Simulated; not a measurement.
Computed results, one entry a study.

```
! title: Work function of Li(100): what the settings cost and change
! method: plane-wave DFT, PBE, built-in PAW (and 7 further levels or steps)
! program: unnamed code
! settings of one run: metal Li, face 100, setting PBE, built-in PAW (420 eV)
! cost: 10 runs, 4.8 min in all on 2 threads of Intel Xeon 6975P-C (Granite Rapids), shared host (the runs of this entry)
! notes: The program’s warnings: xc potential rough in thin density. The ladder’s slabs use the tabulated experimental lattice constant (two decimals; a low-temperature value for the alkali metals).
! work function, PBE, built-in PAW (420 eV): 3.036 eV
! work function, LDA, built-in PAW (420 eV): 3.116 eV
! work function, RPBE, built-in PAW (420 eV): 2.993 eV
! work function, r2SCAN, built-in PAW (500 eV): 3.028 eV
! work function, PBE, all layers relaxed: 3.006 eV
CELL_PARAMETERS angstrom
3.49000 0.00000 0.00000
0.00000 3.49000 0.00000
0.00000 0.00000 28.47000
ATOMIC_POSITIONS crystal
Li 0.00000 0.00000 0.31612
Li 0.50000 0.50000 0.37741
Li 0.00000 0.00000 0.43871
Li 0.50000 0.50000 0.50000
Li 0.00000 0.00000 0.56129
Li 0.50000 0.50000 0.62259
Li 0.00000 0.00000 0.68388
```

[Logs are printed without paths, hosts, clocks, repeated set-up lines and the standing remarks that a program may print on its own settings, such as how far it seeks lower states.]

[Hosts, paths, dates, database ids (printed as entryN), source tags and the programs' standing remarks are cut or masked in the printed files.]

[Maps of the electrostatic potential energy from the program leave out the sawtooth potential of an applied field or a dipole correction, so their vacuum need not be flat; planar profiles and work functions include it.]
